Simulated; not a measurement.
Records of electronic-structure calculations.

```
! title: Surface bands of Ta(111), 9 layers, H below
! method: plane-wave DFT, PBE, built-in PAW (and 2 further levels or steps)
! program: unnamed code
! settings of one run: cutoff 420 eV, 12×12×1 k-mesh, smearing width 0.05 eV, surface Ta(111), 9 layers, H below
! cost: 5 runs, 31 min in all on 4 threads of Arm Neoverse V2, shared host (the runs of this entry)
! notes: The program’s warnings: xc potential rough in thin density. The in-plane lattice is held at a typed value, so part of the relaxation answers the strain against the functional’s own lattice constant. Image-potential states are missing at this level, since the potential falls off too fast in the vacuum.
! work function, upper face: 3.76 eV
! work function, lower face: 3.70 eV
! largest split over 2k that stays linear in k: 0.845 eV Å
! surface-weighted level nearest the Fermi level at the zone centre: -0.0032 eV
! surface-weighted level nearest the Fermi level at M: 1.89 eV
CELL_PARAMETERS angstrom
4.68105 0.00000 0.00000
2.34052 4.05391 0.00000
0.00000 0.00000 26.54412
ATOMIC_POSITIONS crystal
Ta 0.33333 0.33333 0.38371
Ta 0.66667 0.66667 0.41286
Ta 0.00000 0.00000 0.44496
Ta 0.33333 0.33333 0.48096
Ta 0.66667 0.66667 0.51695
Ta 0.00000 0.00000 0.55295
Ta 0.33333 0.33333 0.59332
Ta 0.66667 0.66667 0.62222
Ta 0.00000 0.00000 0.65149
H 0.00000 0.00000 0.37159
```

[Logs are printed without paths, hosts, clocks, repeated set-up lines and the standing remarks that a program may print on its own settings, such as how far it seeks lower states.]

[Hosts, paths, dates, database ids (printed as entryN), source tags and the programs' standing remarks are cut or masked in the printed files.]

[Maps of the electrostatic potential energy from the program leave out the sawtooth potential of an applied field or a dipole correction, so their vacuum need not be flat; planar profiles and work functions include it.]
